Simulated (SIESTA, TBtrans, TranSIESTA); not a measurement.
# Transport through V chain with one Se atom in line, part 2 of 2

Aim: how much does the transmission of V chain with one Se atom in line hang on the level of theory, and what does each level cost? The current runs along the third cell vector; the first and last atoms are layers of the leads.

SIESTA 5.4.2, TranSIESTA 5.4.2 and TBtrans 5.4.2; PBE, numerical atomic orbitals (DZP), PseudoDojo norm-conserving files converted to PSML; other levels are named step by step (the session's first sound run).

So far, conductance (G₀): step 4 (transmission at zero bias, case PBE, DZP) 0.577; step 7 (transmission at zero bias, case two zetas on s and p semicore shells) 0.531.

### Step 9. T(E) at 0 V, case basis DZ

This step: PBE, numerical atomic orbitals (DZ), PseudoDojo norm-conserving files converted to PSML; open system by non-equilibrium Green functions (TBtrans 5.4.2).

File TBT.fdf:

```
TS.Voltage 0 eV
%block TBT.k
  1 0 0 0.0
  0 1 0 0.0
  0 0 1 0.0
%endblock TBT.k
%block TBT.Contour.line
  from -2.0125 eV to 2.0125 eV
  delta 0.025 eV
  method mid-rule
%endblock TBT.Contour.line
TBT.T.Bulk true
TBT.DOS.Gf true
TBT.T.Eig 3
TBT.Elecs.Eta 0.0001 eV
TBT.DOS.A true
TBT.Current.Orb true
%include DEV.fdf
```

On the command line:

```sh
$ OMP_NUM_THREADS=1 mpirun -n 4 tbtrans TBT.fdf > dz.tbt0.out
```

Elapsed: 3.5 s, on 4 MPI ranks of Arm Neoverse V2, shared host; peak memory 0.21 GiB.

Each spin. The transmission by energy, zero at the Fermi level:

| energy (eV) | up | down |
| --- | --- | --- |
| -2.000 | 0.789 | 0.144 |
| -1.800 | 1.43 | 0.122 |
| -1.600 | 2.02 | 0.0978 |
| -1.400 | 2.39 | 0.0713 |
| -1.200 | 2.55 | 0.395 |
| -1.000 | 2.58 | 0.471 |
| -0.800 | 2.56 | 0.449 |
| -0.600 | 2.50 | 0.429 |
| -0.400 | 2.40 | 0.420 |
| -0.200 | 2.27 | 0.419 |
| 0.000 | 2.12 | 0.426 |
| 0.200 | 1.96 | 0.443 |
| 0.400 | 1.80 | 0.468 |
| 0.600 | 1.66 | 0.506 |
| 0.800 | 1.54 | 0.557 |
| 1.000 | 1.43 | 0.627 |
| 1.200 | 1.34 | 0.719 |
| 1.400 | 1.27 | 0.837 |
| 1.600 | 1.22 | 0.981 |
| 1.800 | 1.17 | 1.15 |
| 2.000 | 1.14 | 1.33 |

The conductance is 1.27 G0, 2.2 times that of the case PBE, DZP. The largest eigenchannels at the Fermi level pass 0.81, 0.81, 0.49, 0.20, 0.11 and 0.11. By hand: Mott's formula S = −(π²k²T/3e) d ln T/dE has the factor 7.33 µV/K × eV at 300 K; T(−0.05 eV) = 2.580 and T(+0.05 eV) = 2.507 give a slope of -0.289 per eV and S ≈ 2.12 µV/K, against 2.11 from the full integral.

### Step 10. The junction at zero bias

This step: PBE, numerical atomic orbitals (TZP), PseudoDojo norm-conserving files converted to PSML; open system by non-equilibrium Green functions (TranSIESTA 5.4.2).

Changed here: basis TZP, energy shift 0.002 Ry. A smaller basis is cheaper as a rule and a larger one more complete; the conductance shows what that is worth. The electrode was run again at this level first.

File DEV.fdf:

```
SystemLabel DEV
NumberOfAtoms 13
NumberOfSpecies 2
%block ChemicalSpeciesLabel
  1 23 V
  2 34 Se
%endblock ChemicalSpeciesLabel
LatticeConstant 1.0 Ang
%block LatticeVectors
  9.000000 0.000000 0.000000
  0.000000 9.000000 0.000000
  0.000000 0.000000 28.534400
%endblock LatticeVectors
AtomicCoordinatesFormat Ang
%block AtomicCoordinatesAndAtomicSpecies
  4.500000 4.500000 1.100000 1
  4.500000 4.500000 3.300000 1
  4.500000 4.500000 5.500000 1
  4.500000 4.500000 7.700000 1
  4.500000 4.500000 9.900000 1
  4.500000 4.500000 12.100000 1
  4.500000 4.500000 14.267200 2
  4.500000 4.500000 16.434400 1
  4.500000 4.500000 18.634400 1
  4.500000 4.500000 20.834400 1
  4.500000 4.500000 23.034400 1
  4.500000 4.500000 25.234400 1
  4.500000 4.500000 27.434400 1
%endblock AtomicCoordinatesAndAtomicSpecies
%block DM.InitSpin
  1 2.00
  2 2.00
  3 2.00
  4 2.00
  5 2.00
  6 2.00
  8 2.00
  9 2.00
  10 2.00
  11 2.00
  12 2.00
  13 2.00
%endblock DM.InitSpin
XC.Functional GGA
XC.Authors PBE
PAO.BasisSize TZP
PAO.EnergyShift 0.002 Ry
PAO.SplitNorm 0.15
Mesh.Cutoff 300 Ry
ElectronicTemperature 300 K
Spin polarized
MaxSCFIterations 200
SCF.MustConverge true
SCF.DM.Tolerance 0.002
SCF.H.Tolerance 0.03 eV
TS.SCF.DM.Tolerance 0.0001
TS.SCF.H.Tolerance 2.205e-04 Ry
SCF.Mixer.Method Pulay
SCF.Mixer.Weight 0.05
SCF.Mixer.History 10
WriteMullikenPop 1
%block kgrid.MonkhorstPack
  1 0 0 0.0
  0 1 0 0.0
  0 0 6 0.0
%endblock kgrid.MonkhorstPack
%block TS.Elecs
  Left
  Right
%endblock TS.Elecs
%block TS.Elec.Left
  HS ELEC.TSHS
  DM-init bulk
  chemical-potential Left
  semi-inf-direction -A3
  electrode-position 1
  bulk true
  Eta 0.0001 eV
  Out-of-core true
  tbt.Out-of-core false
%endblock TS.Elec.Left
%block TS.Elec.Right
  HS ELEC.TSHS
  DM-init bulk
  chemical-potential Right
  semi-inf-direction +A3
  electrode-position end -1
  bulk true
  Eta 0.0001 eV
  Out-of-core true
  tbt.Out-of-core false
%endblock TS.Elec.Right
%block TS.ChemPots
  Left
  Right
%endblock TS.ChemPots
%block TS.ChemPot.Left
  mu V/2
  contour.eq
    begin
      C-Left
      T-Left
    end
%endblock TS.ChemPot.Left
%block TS.Contour.C-Left
  part circle
  from -90.0 eV + V/2 to -10 kT + V/2
  points 40
  method g-legendre
%endblock TS.Contour.C-Left
%block TS.Contour.T-Left
  part tail
  from prev to inf
  points 10
  method g-fermi
%endblock TS.Contour.T-Left
%block TS.ChemPot.Right
  mu -V/2
  contour.eq
    begin
      C-Right
      T-Right
    end
%endblock TS.ChemPot.Right
%block TS.Contour.C-Right
  part circle
  from -90.0 eV - V/2 to -10 kT - V/2
  points 40
  method g-legendre
%endblock TS.Contour.C-Right
%block TS.Contour.T-Right
  part tail
  from prev to inf
  points 10
  method g-fermi
%endblock TS.Contour.T-Right
TS.Elecs.Neglect.Principal true
TS.Contours.Eq.Pole 2.5 eV
%block TS.Contours.nEq
  neq
%endblock TS.Contours.nEq
%block TS.Contour.nEq.neq
  part line
  from -|V|/2 - 5 kT to |V|/2 + 5 kT
  delta 0.02 eV
  method mid-rule
%endblock TS.Contour.nEq.neq
SaveElectrostaticPotential true
DM.UseSaveDM true
SolutionMethod transiesta
TS.Voltage 0 eV
TS.SCF.dQ.Converge false
TS.Contours.nEq.Eta 0.005 eV
```

On the command line:

```sh
$ OMP_NUM_THREADS=1 mpirun -n 4 siesta DEV.fdf > long.scf0.out
```

The job ended after 5.7 min (4 MPI ranks; peak memory 1.4 GiB).

The run stopped without converging, so none of its numbers is a property of the system.

The cycle did not converge within its cap.

### Step 11. The ladder of levels

This step: transmission of one junction over levels of basis, functional and code, with cost (SIESTA post-processed).

The levels are set side by side. They share one geometry, unless a row names other leads, so they differ by the settings that each row names.

Times from shared hosts. Ladder, by row:

| level | program | T at E_F, sum over listed spins | conductance (G0) | r.m.s. of T(E) from the first row | core-minutes, all zero-bias steps |
| --- | --- | --- | --- | --- | --- |
| PBE, DZP | TBtrans | 1.153 | 0.5774 | 0 | 5.22 |
| two zetas on s and p semicore shells | TBtrans | 1.06 | 0.5308 | 0.2175 | 6.17 |
| basis DZ | TBtrans | 2.543 | 1.272 | 1.09 | 3.05 |

1e-10 stands for smaller values and for energies where a level's lead has no channel. Transmission against energy, zero at the Fermi level:

| energy (eV) | PBE, DZP | two zetas on s and p semicore shells | basis DZ |
| --- | --- | --- | --- |
| -2.000 | 0.495 | 0.459 | 0.933 |
| -1.800 | 1.30 | 1.68 | 1.55 |
| -1.600 | 2.40 | 2.49 | 2.12 |
| -1.400 | 2.65 | 2.68 | 2.46 |
| -1.325 | 2.70 | 2.71 | 2.80 |
| -1.250 | 2.72 | 2.68 | 2.93 |
| -1.200 | 2.71 | 2.64 | 2.94 |
| -1.000 | 2.45 | 2.24 | 3.06 |
| -0.875 | 2.15 | 2.80 | 3.03 |
| -0.800 | 2.43 | 1.86 | 3.01 |
| -0.600 | 1.72 | 1.51 | 2.93 |
| -0.400 | 1.47 | 1.30 | 2.82 |
| -0.200 | 1.27 | 1.15 | 2.69 |
| 0.000 | 1.15 | 1.06 | 2.54 |
| 0.200 | 1.10 | 1.02 | 2.40 |
| 0.400 | 1.09 | 1.04 | 2.27 |
| 0.600 | 1.17 | 1.23 | 2.16 |
| 0.800 | 1.43 | 1.83 | 2.09 |
| 0.925 | 1.62 | 2.07 | 2.07 |
| 1.000 | 1.54 | 1.78 | 2.06 |
| 1.200 | 1.35 | 0.785 | 2.06 |
| 1.400 | 0.651 | 0.561 | 2.11 |
| 1.600 | 0.544 | 0.552 | 2.20 |
| 1.800 | 0.562 | 0.583 | 2.32 |
| 2.000 | 0.602 | 0.646 | 2.47 |

### Step 12. Self-consistent junction, 0 V: circle = 10

This step: PBE, numerical atomic orbitals (DZP), PseudoDojo norm-conserving files converted to PSML; open system by non-equilibrium Green functions (TranSIESTA 5.4.2).

Changed here: circle 10. The number of points on the complex contour sets how well the equilibrium density is summed.

Edit DEV.fdf of step 10 so:

```diff
@@ -45,4 +45,4 @@
 XC.Authors PBE
-PAO.BasisSize TZP
-PAO.EnergyShift 0.002 Ry
+PAO.BasisSize DZP
+PAO.EnergyShift 0.01 Ry
 PAO.SplitNorm 0.15
@@ -107,3 +107,3 @@
   from -90.0 eV + V/2 to -10 kT + V/2
-  points 40
+  points 10
   method g-legendre
@@ -127,3 +127,3 @@
   from -90.0 eV - V/2 to -10 kT - V/2
-  points 40
+  points 10
   method g-legendre
```

On the command line:

```sh
$ OMP_NUM_THREADS=1 mpirun -n 4 siesta DEV.fdf > dzp.v0.scf0.out
```

It took 68 s on 4 MPI ranks; peak memory 1.2 GiB.

Mulliken moment by atom:

| atom | Mulliken moment (μB) |
| --- | --- |
| V1 | 1.63 |
| V2 | 1.63 |
| V3 | 1.62 |
| V4 | 1.46 |
| V5 | 0.23 |
| V6 | 3.15 |
| Se7 | -0.13 |
| V8 | 3.15 |
| V9 | 0.23 |
| V10 | 1.46 |
| V11 | 1.62 |
| V12 | 1.63 |
| V13 | 1.63 |

The open region is not held to a fixed charge; it ends 0.046 electron under neutrality, which can shift levels. The largest force on an atom between the electrode layers and over 3 Å from them is 4.5 eV/Å, so this geometry lies far from its minimum at this level.

### Step 13. T(E) at 0 V: circle = 10

This step: PBE, numerical atomic orbitals (DZP), PseudoDojo norm-conserving files converted to PSML; open system by non-equilibrium Green functions (TBtrans 5.4.2).

TBT.fdf is that of step 9.

On the command line:

```sh
$ OMP_NUM_THREADS=1 mpirun -n 4 tbtrans TBT.fdf > dzp.v0.tbt0.out
```

Elapsed: 4.2 s, on 4 MPI ranks; peak memory 0.23 GiB.

Each spin. The transmission by energy, zero at the Fermi level:

| energy (eV) | up | down |
| --- | --- | --- |
| -2.000 | 0.387 | 0.102 |
| -1.800 | 1.16 | 0.0780 |
| -1.600 | 2.31 | 0.0628 |
| -1.400 | 2.59 | 0.0519 |
| -1.250 | 2.67 | 0.0448 |
| -1.200 | 2.66 | 0.0427 |
| -1.000 | 2.41 | 0.0504 |
| -0.800 | 1.95 | 0.464 |
| -0.600 | 1.55 | 0.178 |
| -0.400 | 1.32 | 0.160 |
| -0.200 | 1.11 | 0.163 |
| 0.000 | 0.980 | 0.178 |
| 0.200 | 0.893 | 0.209 |
| 0.400 | 0.832 | 0.269 |
| 0.600 | 0.782 | 0.399 |
| 0.800 | 0.741 | 0.702 |
| 1.000 | 0.372 | 1.17 |
| 1.075 | 0.359 | 1.23 |
| 1.200 | 0.338 | 0.991 |
| 1.400 | 0.308 | 0.343 |
| 1.600 | 0.283 | 0.263 |
| 1.800 | 0.263 | 0.302 |
| 2.000 | 0.250 | 0.355 |

The conductance is 0.580 G0, within 0.5 % of that of the case PBE, DZP. The largest eigenchannels at the Fermi level pass 0.58, 0.19, 0.19, 0.14, 0.020 and 0.020. By hand: Mott's formula S = −(π²k²T/3e) d ln T/dE has the factor 7.33 µV/K × eV at 300 K; T(−0.05 eV) = 1.182 and T(+0.05 eV) = 1.139 give a slope of -0.364 per eV and S ≈ 2.66 µV/K, against 2.68 from the full integral.

### Step 14. Results

| Quantity | Value |
| --- | --- |
| conductance, PBE, DZP | 0.577 G₀ |
| conductance, two zetas on s and p semicore shells | 0.531 G₀ |
| conductance, basis DZ | 1.27 G₀ |
| conductance, circle 10, no harm here | 0.580 G₀ |

**Reading.** The conductance is 0.577 G0 by PBE, DZP and spans 0.531 (two zetas on s and p semicore shells) to 1.27 G0 (basis DZ) over the 3 levels of the ladder counted here; side tests aren't counted. So the choice decides the result. In the case PBE, DZP the junction passes 12 % of what the lead's channels allow. Its spin polarisation (up − down)/(up + down) at the Fermi level is 69 %, and it runs from 67 to 72 % within 0.08 eV. Among rungs that give a conductance the cost spans 3.0 to 6.2 core-minutes on shared hosts, where costs within about 30 % count as alike and the number of cycles enters too; among the ladder's rungs the cheapest within 10 % of the conductance by PBE, DZP is PBE, DZP or two zetas on s or p semicore shells, a match at the Fermi level that need not hold over the whole curve. The geometry stands as built, unrelaxed; at zero bias the first case bears forces up to 4.6 eV/Å on atoms away from the electrode layers. The moments end in another state than in the first case for basis DZ (single atoms differ by up to 0.5 μB), so those values differ by magnetic state too. The leads are evenly spaced chains of single atoms, an idealisation: real ones can dimerise or buckle. Of the session's 17 records, 5 are not shown: repeated electrode runs and relaxations, cycles of the same form as earlier ones, some side tests of settings, or summaries that rest on unsound runs.

[Logs are printed without paths, hosts, clocks, repeated set-up lines and the standing remarks that a program may print on its own settings, such as how far it seeks lower states.]

[Hosts, paths, dates, database ids (printed as entryN), source tags and the programs' standing remarks are cut or masked in the printed files.]
